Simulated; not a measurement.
**Is LiRe in the Bh ordering a stable metal?**

The plan: relax LiRe in the Bh ordering, check its phonons, and, if the lattice is stable, compute its Eliashberg function and ρ(T).

Main program and level: unnamed code; DFT PBEsol, scalar-relativistic, plane waves, PAW.

The structure was built from a prototype and need not be the compound's stable phase.

## 1. The starting structure

Symmetry: P-6m2, No. 187, hexagonal system. The conventional cell has a = 2.941 Å, b = 2.941 Å, c = 4.802 Å, α = 90.00°, β = 90.00°, γ = 120.00°. Nearest to Li lie 6 Li at 2.94 Å and 6 Re at 2.94 Å. Nearest to Re lie 6 Re at 2.94 Å and 6 Li at 2.94 Å. Farther neighbours are not listed.

Coordinates:

```cif
data_structure
_symmetry_space_group_name_H-M 'P-6m2'
_symmetry_Int_Tables_number 187
_cell_length_a 2.9405
_cell_length_b 2.9405
_cell_length_c 4.8018
_cell_angle_alpha 90.000
_cell_angle_beta 90.000
_cell_angle_gamma 120.000
_cell_volume 35.96
loop_
_atom_site_label
_atom_site_type_symbol
_atom_site_symmetry_multiplicity
_atom_site_Wyckoff_symbol
_atom_site_fract_x
_atom_site_fract_y
_atom_site_fract_z
_atom_site_occupancy
Li1 Li 1 a 0.00000 0.00000 0.00000 1
Re1 Re 1 d 0.33333 0.66667 0.50000 1
```

## 2. Rough relaxation

The start is far from rest, so a relaxation with loose thresholds does the first part.

Contents of input.yaml:

```yaml
crystal:
  lattice:
    - [2.94051, 0.0, 0.0]
    - [-1.47025, 2.54656, 0.0]
    - [0.0, 0.0, 4.80185]
  atoms:
    - { symbol: Li, position: [0.33333333, 0.66666667, 0.25] }
    - { symbol: Re, position: [0.66666667, 0.33333333, 0.75] }
kpoints:
  mp_grid: { grid: [9, 9, 4] }
hamiltonian:
  xc: pbesol
scf:
  occupations: { method: gaussian, width: 0.1 }
output:
  forces: true
  stress: true
  eigenvalues: true
relax:
  adjacent_minimum: "off"
  f_tol: 0.05
  max_steps: 80
  cell: { stress_tol: 0.5 }
```

Launch:

```bash
$ dft run input.yaml --threads 4 --pin off --max-ram 8192MiB --backend cpu --events-out ev --progress --plain --runs-dir out
```

Numbers of over 12 decimals in the logs are rounded to 6 here.

Output:

```text
The last accepted step is kept in <dir> (removed where the run ends without a failure and the disk answers)
Engine: dft, aarch64-unknown-linux-gnu
Pseudopotentials: kind: paw
Pseudopotential: Li, paw, valence charge 3, recommended cutoff 420 eV (normal), Li.paw
Pseudopotential: Re, paw, valence charge 15, recommended cutoff 420 eV (normal), Re.paw
Functional definition: PBEsol
  exchange = pbesol_x
  correlation = pbesol_c
Crystal: 2 atoms, lattice volume = 35.957 Å³
Basis set: ecut = 420 eV, 701 PW (Γ), exchange–correlation on 40×40×72 points (8 copies of the dense FFT grid, shifted against one another)
Bands: 13, of which v1, the nominal top of the filled ones, is band 9 counted from 1 (8 counted from 0)
Symmetry: 12 space group operations
Space group: P-6m2 (ITA 187), of the structure as read, at distance tolerance 3.3e-5 Å
k-points: 36 of 324 (time reversal used)
Non-local potential: Li, projectors of the file, l = 0: 3, l = 1: 2, l = 2: 1
Non-local potential: Re, projectors of the file, l = 0: 3, l = 1: 2, l = 2: 2, l = 3: 1
PAW form: soft (Blöchl's): semilocal exchange-correlation on the pseudo side does not see the compensation charge
PAW frozen core: Re, regenerated for the run's functional, and the local potential with it (the file was generated under x = pbe(κ = 0.804, μ = 0.219515), c = pbe(β = 0.066725))
PAW one-centre angular grid: Li, 110 points (default); XC on 64 Gauss nodes
PAW one-centre angular grid: Re, 590 points (default); XC on 64 Gauss nodes
Initial density: superposition of atomic densities (neutral atoms: chi_scale 0, normalization atom), corrected by the library's trained network
Initial wavefunctions: pseudopotential atomic-orbital guess
Functional: x = pbesol(κ = 0.804, μ = 0.123457), c = pbesol(β = 0.046)
SCF iter   1: F=—  HF=-10938.471293 eV  |F-HF|=—  |Δ(HF+E_count)|=         —  Δρ=5.58e-3  dr2=7.96e-3  ethr=1.77e-3  ⟨swp⟩=4.4  Hψ=2256  notcnv=0
preconditioner: auto → none  [metal: Δε(μ)=0.058 eV  Ē_g=5.464 eV  σ=0.100 eV  W_gap=0.31  n_scr=2 (ndim 8)  ℏωp=17.5 eV  f_vac=0.000  D(μ)=0.91/eV (n_scr^D=2)  sad-step TF]
SCF iter   2: F=—  HF=-10938.469741 eV  |F-HF|=—  |Δ(HF+E_count)|=   1.55e-3  Δρ=3.23e-3  dr2=2.87e-3  ethr=4.42e-5  ⟨swp⟩=1.5  Hψ=806  notcnv=0
SCF iter   3: F=—  HF=-10938.468858 eV  |F-HF|=—  |Δ(HF+E_count)|=   8.83e-4  Δρ=2.62e-4  dr2=1.55e-5  ethr=1.59e-5  ⟨swp⟩=2.5  Hψ=713  notcnv=0
SCF iter   4: F=—  HF=-10938.468855 eV  |F-HF|=—  |Δ(HF+E_count)|=   3.32e-6  Δρ=4.72e-5  dr2=1.13e-6  ethr=8.62e-8  ⟨swp⟩=2.6  Hψ=798  notcnv=0
iter 5 did not close the SCF: its close was put off for the readings that it lacked (scf_convergence_deferred on its scf_iter line)
SCF iter   5: F=-10938.468855 eV  HF=-10938.468855 eV  |F-HF|=5.05e-9  |Δ(HF+E_count)|=   3.05e-7  Δρ=8.86e-6  dr2=1.75e-8  ethr=6.30e-9  ⟨swp⟩=2.3  Hψ=636  notcnv=0
SCF iter   6: F=-10938.468855 eV  HF=-10938.468855 eV  |F-HF|=3.46e-11  |Δ(HF+E_count)|=   7.18e-9  Δρ=1.15e-6  dr2=1.97e-10  ethr=9.70e-11  ⟨swp⟩=2.2  Hψ=1467  notcnv=0
SCF 1 converged in 6 iterations: F = -10938.468855 eV  dr2 = 1.97e-10
  greatest PAW one-centre occupation: 1.000 electrons in one spin orbital (limit 2), on the Li atom at site 0 (counted from 0), in its partial waves of l = 0
relax step   1: F+E_penalty+E_count = -10938.46885476 eV  Δ(F+E_penalty+E_count) = +0.000e0 eV  max|allowed force component| = 5.349e-18 eV/Å  Δτ_max = 0.0000 Å  P = -26.265 GPa  Ω = 35.957 Å³  (6 SCF iters, dr2 threshold 1.00e-7 eV, accepted)
Crystal: 2 atoms, lattice volume = 32.353 Å³
Basis set: ecut = 420 eV, 651 PW (Γ), exchange–correlation on 40×40×72 points (8 copies of the dense FFT grid, shifted against one another)
Initial density: handed on by an earlier stage of this run
Initial wavefunctions: those handed on with the density
iter 1 solved again at ethr=1.17e-4 eV; its pass at ethr=3.10e-3 eV (dr2=2.10e-2 eV) is discarded
SCF iter   1: F=—  HF=-10939.183957 eV  |F-HF|=—  |Δ(HF+E_count)|=         —  Δρ=7.35e-3  dr2=2.08e-2  ethr=1.17e-4  ⟨swp⟩=1.0  Hψ=3053  notcnv=0
preconditioner: auto → none  [metal: Δε(μ)=0.101 eV  Ē_g=6.122 eV  σ=0.100 eV  W_gap=0.49  n_scr=2 (ndim 8)  ℏωp=18.5 eV  f_vac=0.000  D(μ)=0.88/eV (n_scr^D=2)]
SCF iter   2: F=—  HF=-10939.179191 eV  |F-HF|=—  |Δ(HF+E_count)|=   4.77e-3  Δρ=2.84e-3  dr2=1.77e-3  ethr=1.16e-4  ⟨swp⟩=2.0  Hψ=550  notcnv=0
SCF iter   3: F=—  HF=-10939.178997 eV  |F-HF|=—  |Δ(HF+E_count)|=   1.94e-4  Δρ=6.61e-4  dr2=5.14e-5  ethr=9.83e-6  ⟨swp⟩=1.9  Hψ=532  notcnv=0
SCF iter   4: F=—  HF=-10939.179004 eV  |F-HF|=—  |Δ(HF+E_count)|=   6.65e-6  Δρ=5.08e-5  dr2=3.26e-7  ethr=2.86e-7  ⟨swp⟩=1.9  Hψ=579  notcnv=0
iter 5 did not close the SCF: its close was put off for the readings that it lacked (scf_convergence_deferred on its scf_iter line)
SCF iter   5: F=-10939.179004 eV  HF=-10939.179004 eV  |F-HF|=4.09e-10  |Δ(HF+E_count)|=   1.64e-7  Δρ=9.50e-6  dr2=6.38e-9  ethr=1.81e-9  ⟨swp⟩=2.2  Hψ=728  notcnv=0
SCF iter   6: F=-10939.179004 eV  HF=-10939.179004 eV  |F-HF|=1.44e-10  |Δ(HF+E_count)|=   1.13e-9  Δρ=8.12e-7  dr2=1.77e-10  ethr=3.54e-11  ⟨swp⟩=1.4  Hψ=1393  notcnv=0
SCF 2 converged in 6 iterations: F = -10939.179004 eV  dr2 = 1.77e-10
relax step   2: F+E_penalty+E_count = -10939.17900384 eV  Δ(F+E_penalty+E_count) = -7.101e-1 eV  max|allowed force component| = 5.782e-18 eV/Å  Δτ_max = 0.0000 Å  P = -19.267 GPa  Ω = 32.353 Å³  energy of the carried Pulay correction = +1.262e-3 eV  (6 SCF iters, dr2 threshold 2.00e-7 eV, accepted)
Crystal: 2 atoms, lattice volume = 29.015 Å³
Basis set: ecut = 420 eV, 561 PW (Γ), exchange–correlation on 40×40×72 points (8 copies of the dense FFT grid, shifted against one another)
iter 1 solved again at ethr=4.90e-5 eV; its pass at ethr=3.10e-3 eV (dr2=8.82e-3 eV) is discarded
SCF iter   1: F=—  HF=-10939.538978 eV  |F-HF|=—  |Δ(HF+E_count)|=         —  Δρ=6.10e-3  dr2=8.90e-3  ethr=4.90e-5  ⟨swp⟩=1.7  Hψ=3221  notcnv=0
preconditioner: auto → none  [metal: Δε(μ)=0.100 eV  Ē_g=6.879 eV  σ=0.100 eV  W_gap=0.43  n_scr=2 (ndim 8)  ℏωp=19.5 eV  f_vac=0.000  D(μ)=1.53/eV (n_scr^D=22)]
SCF iter   2: F=—  HF=-10939.537341 eV  |F-HF|=—  |Δ(HF+E_count)|=   1.64e-3  Δρ=2.47e-3  dr2=8.82e-4  ethr=4.90e-5  ⟨swp⟩=1.9  Hψ=567  notcnv=0
SCF iter   3: F=—  HF=-10939.537420 eV  |F-HF|=—  |Δ(HF+E_count)|=   7.88e-5  Δρ=5.40e-4  dr2=2.84e-5  ethr=4.90e-6  ⟨swp⟩=1.5  Hψ=509  notcnv=0
SCF iter   4: F=—  HF=-10939.537432 eV  |F-HF|=—  |Δ(HF+E_count)|=   1.23e-5  Δρ=6.05e-5  dr2=4.91e-7  ethr=1.58e-7  ⟨swp⟩=2.4  Hψ=713  notcnv=0
iter 5 did not close the SCF: its close was put off for the readings that it lacked (scf_convergence_deferred on its scf_iter line)
SCF iter   5: F=-10939.537432 eV  HF=-10939.537432 eV  |F-HF|=7.15e-10  |Δ(HF+E_count)|=   9.24e-8  Δρ=8.64e-6  dr2=5.60e-9  ethr=2.73e-9  ⟨swp⟩=2.5  Hψ=716  notcnv=0
SCF iter   6: F=-10939.537432 eV  HF=-10939.537432 eV  |F-HF|=1.27e-11  |Δ(HF+E_count)|=   1.03e-9  Δρ=3.76e-7  dr2=3.51e-11  ethr=3.11e-11  ⟨swp⟩=1.6  Hψ=1401  notcnv=0
SCF 3 converged in 6 iterations: F = -10939.537432 eV  dr2 = 3.51e-11
relax step   3: F+E_penalty+E_count = -10939.53743195 eV  Δ(F+E_penalty+E_count) = -3.584e-1 eV  max|allowed force component| = 9.830e-18 eV/Å  Δτ_max = 0.0000 Å  P = -3.786 GPa  Ω = 29.015 Å³  energy of the carried Pulay correction = +2.556e-3 eV  (6 SCF iters, dr2 threshold 2.00e-7 eV, accepted)
[...]
relax step   4: F+E_penalty+E_count = -10939.54493014 eV  Δ(F+E_penalty+E_count) = -7.498e-3 eV  max|allowed force component| = 6.650e-18 eV/Å  Δτ_max = 0.0000 Å  P = +1.466 GPa  Ω = 28.107 Å³  energy of the carried Pulay correction = +2.932e-3 eV  (6 SCF iters, dr2 threshold 2.00e-7 eV, accepted)
[...]
relax step   5: F+E_penalty+E_count = -10939.54592697 eV  Δ(F+E_penalty+E_count) = -9.968e-4 eV  max|allowed force component| = 1.214e-17 eV/Å  Δτ_max = 0.0000 Å  P = -0.052 GPa  Ω = 28.376 Å³  energy of the carried Pulay correction = +2.819e-3 eV  (6 SCF iters, dr2 threshold 2.00e-7 eV, accepted)
Basis set: ecut = 420 eV, 561 PW (Γ), exchange–correlation on 36×36×64 points (8 copies of the dense FFT grid, shifted against one another)
Initial wavefunctions: pseudopotential atomic-orbital guess (no wavefunctions were taken with the density)
iter 1 solved again at ethr=8.70e-8 eV; its pass at ethr=3.10e-3 eV (dr2=1.57e-5 eV) is discarded
SCF iter   1: F=—  HF=-10939.543633 eV  |F-HF|=—  |Δ(HF+E_count)|=         —  Δρ=5.61e-4  dr2=1.09e-5  ethr=8.70e-8  ⟨swp⟩=2.9  Hψ=3544  notcnv=0
preconditioner: auto → none  [metal: Δε(μ)=0.099 eV  Ē_g=7.033 eV  σ=0.100 eV  W_gap=0.50  n_scr=2 (ndim 8)  ℏωp=19.7 eV  f_vac=0.000  D(μ)=1.88/eV (n_scr^D=22)]
SCF iter   2: F=—  HF=-10939.543637 eV  |F-HF|=—  |Δ(HF+E_count)|=   4.04e-6  Δρ=2.66e-4  dr2=2.19e-6  ethr=6.04e-8  ⟨swp⟩=1.9  Hψ=580  notcnv=0
SCF iter   3: F=—  HF=-10939.543636 eV  |F-HF|=—  |Δ(HF+E_count)|=   1.10e-6  Δρ=2.04e-5  dr2=3.07e-8  ethr=1.22e-8  ⟨swp⟩=2.9  Hψ=754  notcnv=0
iter 4 did not close the SCF: its close was put off for the readings that it lacked (scf_convergence_deferred on its scf_iter line)
SCF iter   4: F=-10939.543636 eV  HF=-10939.543636 eV  |F-HF|=5.46e-11  |Δ(HF+E_count)|=   9.36e-9  Δρ=4.70e-6  dr2=1.73e-9  ethr=1.71e-10  ⟨swp⟩=2.9  Hψ=815  notcnv=0
iter 5 did not close the SCF: its close was put off for the readings that it lacked (scf_convergence_deferred on its scf_iter line)
SCF iter   5: F=-10939.543636 eV  HF=-10939.543636 eV  |F-HF|=4.55e-11  |Δ(HF+E_count)|=  3.86e-10  Δρ=8.41e-7  dr2=1.06e-10  ethr=9.62e-12  ⟨swp⟩=2.5  Hψ=744  notcnv=0
SCF iter   6: F=-10939.543636 eV  HF=-10939.543636 eV  |F-HF|=0.00e0  |Δ(HF+E_count)|=  1.64e-11  Δρ=9.12e-8  dr2=9.65e-13  ethr=1.00e-12  ⟨swp⟩=2.0  Hψ=1407  notcnv=0
SCF 6 converged in 6 iterations: F = -10939.543636 eV  dr2 = 9.65e-13
relax step   6: F+E_penalty+E_count = -10939.54363600 eV  Δ(F+E_penalty+E_count) = +2.291e-3 eV  max|allowed force component| = 1.503e-17 eV/Å  Δτ_max = 0.0000 Å  P = -0.078 GPa  Ω = 28.376 Å³  stress off target by 1.07e-1 GPa  SCF on the basis re-selected at this cell (its energy is not comparable with the rows above)  (6 SCF iters)
basis re-selected at this cell: Δ(F+E_penalty+E_count) = +2.291e-3 eV, ΔP = -0.026 GPa vs the last step (what re-selecting the basis moved, of the pressure what is left beyond the Pulay correction that the steps carried, after the strain that the cell walked since its last selection, with what the two solves' SCF thresholds leave and, on support functions, any second-order correction that the steps lacked; it is no measure of the basis error at this ecutwfc). The dense FFT grid was sized anew with the basis: this SCF ran on 18×18×32 points, the steps before it on 20×20×36, so part of this shift can come from that change (see relax.cell in the input reference). [rest of the remark cut]
SCF converged after 6 iterations
Free energy (F): -10939.543636 eV
Harris-Foulkes:  -10939.543636 eV  (|F-HF|=0.00e0)
Internal energy: -10939.534221 eV  (E = F + TS)
E sigma→0 (E₀):  -10939.538929 eV
Entropy (-TS):   -0.009415 eV (-4.707 meV/atom)
Fermi energy:    13.208993 eV
--- Per-component energies (eV) ---
  E_band       = -282.760467
  E_kinetic    = 562.108494
  E_local      = -1577.532810  (includes V_loc(G=0)·N_el)
  E_nonlocal   = 19.431351
  E_hartree    = 593.840680
  E_xc         = -410.878307
  E_vxc        = -316.560144  (∫ρ·V_xc dr)
  E_paw        = -8550.966716  (= ΣΔE_a)
  E_vpaw       = -157.888701  (= ΣTr[D̂ρ^β])
  E_aug_tail   = -0.000053  (compensation charges beyond the density's cutoff)
  E_ewald      = -1575.770122
  E_core_change = 0.233262  (= ΣΔE_core)
  E_smearing   = -0.009415  (= −TS)
  E_closure    = 0.000000  (closes the sum)
  Σ components = -10939.543636   (vs F -10939.543636, Δ=0.00e0)
--- Forces (eV/Å), atoms counted from 1 ---
  atom   1  Li     0.00000000     0.00000000     0.00000000
  atom   2  Re    -0.00000000    -0.00000000     0.00000000
  max |Σ_I F_I| component: 4.05e-18 eV/Å
--- Stress (GPa, compression-positive) ---
       -0.063282       0.000000       0.000000
        0.000000      -0.063282       0.000000
        0.000000       0.000000      -0.107062
  P = ⅓ Tr σ = -0.0779 GPa (-0.779 kbar)
--- Band table (eV; the first three rows and the last of 36) ---
  k-point 0: bands = [... 5 lower, 5.2480, 9.3127, 12.1029, 12.1029, 12.6149, 15.8902, 15.8902, 19.7048]
  k-point 1: bands = [... 5 lower, 5.3115, 9.5776, 11.7789, 12.1056, 12.1056, 15.8750, 15.8750, 20.9575]
  k-point 2: bands = [... 5 lower, 5.3762, 10.3518, 10.5270, 12.1084, 12.1084, 15.8600, 15.8600, 22.5543]
  k-point 35: bands = [... 5 lower, 10.6568, 10.9793, 11.2141, 11.3898, 13.6467, 16.6260, 19.3119, 21.3659]
--- Relaxed structure (5 steps of the walk, 5 accepted, 1 SCFs on fresh bases) ---
  F+E_penalty+E_count = -10939.54363600 eV   max|allowed force component| = 1.503e-17 eV/Å   (the final SCF, on the basis selected at the relaxed cell)
  cell:  # Å, volume = 28.3759 Å³
    - [2.632073, -2.5839509988806852e-6, 0.0]
    - [-1.316034, 2.279443, 0.0]
    - [0.0, 0.0, 4.729592]
  atoms:
    - { symbol: Li, position: [0.333333, 0.666667, 0.250000] }
    - { symbol: Re, position: [0.666667, 0.333333, 0.750000] }
```

It took 3 s on 4 threads of Arm Neoverse V2, shared host; peak memory 0.32 GiB.

Relaxation path:

| step | energy less that of the first step (eV) | largest force component (eV/Å) | pressure (GPa) | volume (Å³) |
| --- | --- | --- | --- | --- |
| 1 | 0.0000 | 0.0000 | -26.27 | 35.96 |
| 2 | -0.7101 | 0.0000 | -19.27 | 32.35 |
| 3 | -1.0686 | 0.0000 | -3.79 | 29.01 |
| 4 | -1.0761 | 0.0000 | 1.47 | 28.11 |
| 5 | -1.0771 | 0.0000 | -0.05 | 28.38 |
| 6* | -1.0748 | 0.0000 | -0.08 | 28.38 |

Relaxation steps marked * repeat the geometry before them on a plane-wave basis chosen anew for their cell, so energy and pressure can jump there.

The run keeps the 12 symmetry operations that it works with, so distortions that break them were not tested.

| conventional cell, symmetrised | before | after | change |
| --- | --- | --- | --- |
| a (Å) | 2.941 | 2.632 | -10.5 % |
| b (Å) | 2.941 | 2.632 | -10.5 % |
| c (Å) | 4.802 | 4.730 | -1.5 % |
| volume (Å³/atom) | 17.98 | 14.19 | -21.1 % |

The relaxed structure:

```xyz
2
Lattice="2.6321 0.0000 0.0000 -1.3160 2.2794 0.0000 0.0000 0.0000 4.7296" Properties=species:S:1:pos:R:3 pbc="T T T"
Li    0.0000    1.5196    1.1824
Re    1.3160    0.7598    3.5472
```

This step gave:

| Quantity | Value |
| --- | --- |
| pressure | -0.07788 GPa |
| volume per atom | 14.19 Å³ |
| metallic on mesh | yes |
| gap on the k-mesh | 0 eV |

The largest force is now zero by symmetry and the largest stress component 0.11 GPa.

## 3. Relaxation

Lattice constant and positions set the bands and the force constants, so the cell is relaxed first.

Contents of input.yaml:

```yaml
crystal:
  lattice:
    - [2.6320726211, -2.584e-06, 0.0]
    - [-1.3160340728, 2.2794430464, 0.0]
    - [0.0, 0.0, 4.729591733]
  atoms:
    - { symbol: Li, position: [0.3333333333, 0.6666666667, 0.25] }
    - { symbol: Re, position: [0.6666666667, 0.3333333333, 0.75] }
kpoints:
  mp_grid: { grid: [12, 12, 6] }
hamiltonian:
  xc: pbesol
scf:
  occupations: { method: gaussian, width: 0.1 }
output:
  forces: true
  stress: true
  eigenvalues: true
  write_density: true
  write_potential: true
  elf: true
  volumetric_format: npy
relax:
  adjacent_minimum: "off"
  f_tol: 0.005
  max_steps: 80
  cell: { stress_tol: 0.05 }
```

Output:

```text
[the first part of the log is left out]
  E_xc         = -410.923362
  E_vxc        = -316.643611  (∫ρ·V_xc dr)
  E_paw        = -8551.081957  (= ΣΔE_a)
  E_vpaw       = -158.001897  (= ΣTr[D̂ρ^β])
  E_aug_tail   = -0.000067  (compensation charges beyond the density's cutoff)
  E_ewald      = -1576.781991
  E_core_change = 0.233262  (= ΣΔE_core)
  E_smearing   = -0.010782  (= −TS)
  E_closure    = 0.000000  (closes the sum)
  Σ components = -10939.536451   (vs F -10939.536451, Δ=0.00e0)
[...]
--- Stress (GPa, compression-positive) ---
       -0.032229       0.000000       0.000000
        0.000000      -0.032229       0.000000
        0.000000       0.000000       0.039761
  P = ⅓ Tr σ = -0.0082 GPa (-0.082 kbar)
--- Band table (eV; the first three rows and the last of 76) ---
[...]
--- Relaxed structure (3 steps of the walk, 2 accepted, 1 SCFs on fresh bases) ---
[...]
cell:  # Å, volume = 28.2162 Å³
    - [2.624346, -2.576380465096181e-6, 0.0]
    - [-1.312171, 2.272752, 0.0]
    - [0.0, 0.0, 4.730709]
  atoms:
    - { symbol: Li, position: [0.333333, 0.666667, 0.250000] }
    - { symbol: Re, position: [0.666667, 0.333333, 0.75] }
```

It took 3.1 s on 4 threads; peak memory 0.34 GiB.

Step by step:

| step | energy less that of the first step (eV) | largest force component (eV/Å) | pressure (GPa) | volume (Å³) |
| --- | --- | --- | --- | --- |
| 1 | 0.0000 | 0.0000 | -1.19 | 28.38 |
| 2 | 0.0005 | 0.0000 | 1.54 | 28.03 |
| 3 | -0.0010 | 0.0000 | -0.01 | 28.22 |
| 4 | -0.0010 | 0.0000 | -0.01 | 28.22 |

The log counts 1 steps on a newly chosen plane-wave basis, not all of them marked here; energy and pressure can jump at such steps. Relaxation step 2 was tried and not accepted.

| conventional cell, symmetrised | before | after | change |
| --- | --- | --- | --- |
| a (Å) | 2.632 | 2.624 | -0.3 % |
| b (Å) | 2.632 | 2.624 | -0.3 % |
| c (Å) | 4.730 | 4.731 | +0.0 % |
| volume (Å³/atom) | 14.19 | 14.11 | -0.6 % |

The relaxed structure:

```
Li Re
1.0
     2.62435    0.00000    0.00000
    -1.31217    2.27275    0.00000
     0.00000    0.00000    4.73071
Li Re
1 1
Direct
  0.33333 0.66667 0.25000
  0.66667 0.33333 0.75000
```

Numbers from this step:

```
pressure        : -0.008233 GPa
volume per atom : 14.11 Å³
```

ELF in the ac plane at fractional y = 0.333, with atoms of Re within 0.2 Å of it. It is the smooth field of the valence electrons, not physical close to the nuclei.

Ten even steps from '_' (0.02) to '@' (0.76):
```
--==++++==----==++**++==----
::==++++--::--++##%%%%**==::
::--++==--::==##@@@@@@%%**--
----====--==**@@@@@@@@@@%%++
==--====--++%%@@%%****%%@@##
++========**@@@@##====%%@@%%
==--====--++%%@@%%****%%@@##
----====--==**@@@@@@@@@@%%++
::--++==--::==##@@@@@@%%**--
::==++++--::--++##%%%%**==::
--==++++==----==++**++==----
==++++++++====++++**++++====
++++++++++++++****####****++
==--------==++**########**++
::........::==**######**++==
__________..::==++****++--::
____________..::======--::__
____________..::--====--..__
____________..::======--::__
__________..::==++****++--::
::........::==**######**++==
==--------==++**########**++
++++++++++++++****####****++
==++++++++====++++**++++====
```
Columns run along a (2.6 Å), rows up along c (4.7 Å). Atoms in or near the plane, at fractional coordinates: Re at (0.67, 0.75).

Electrostatic potential energy in the ac plane at fractional y = 0.333, with atoms of Re within 0.2 Å of it. With pseudopotentials it is smooth inside the atoms' cores, unlike the true potential.

Ten even steps from '0' (-58 eV) to '9' (15 eV):
```
99999998877889
99999876545578
89998753222246
78998631000124
68988520000013
68987520000013
68988520000013
78998631000124
89998753222246
99999876545578
99999998877889
99999999999999
99999999999999
99999999999999
99999999999999
99999999999999
99999999999999
99889999999999
99999999999999
99999999999999
99999999999999
99999999999999
99999999999999
99999999999999
```
Columns run along a (2.6 Å; values clipped at the 3rd and 97th percentile), rows up along c (4.7 Å). Atoms in or near the plane, at fractional coordinates: Re at (0.67, 0.75).

Valence density in the ac plane at fractional y = 0.333, with atoms of Re within 0.2 Å of it. It is the smooth field of the valence electrons, not physical close to the nuclei.

Ten even steps from '0' (0.1 e/Å³) to '9' (7.0 e/Å³):
```
00000000011000
00000001222110
00000013455421
10000135898742
10001247999963
10001258999974
10001247999963
10000135898742
00000013455421
00000001222110
00000000011000
00000000000000
00000000000000
00000000000000
00000000000000
00000000000000
00000000000000
00000000000000
00000000000000
00000000000000
00000000000000
00000000000000
00000000000000
00000000000000
```
Columns run along a (2.6 Å), rows up along c (4.7 Å). Atoms in or near the plane, at fractional coordinates: Re at (0.67, 0.75).

The largest force is now zero by symmetry and the largest stress component 0.040 GPa.

[end of part 1 of 3]

[Logs are printed without paths, hosts, clocks, repeated set-up lines and the standing remarks that a program may print on its own settings, such as how far it seeks lower states.]

[Hosts, paths, dates, database ids (printed as entryN), source tags and the programs' standing remarks are cut or masked in the printed files.]
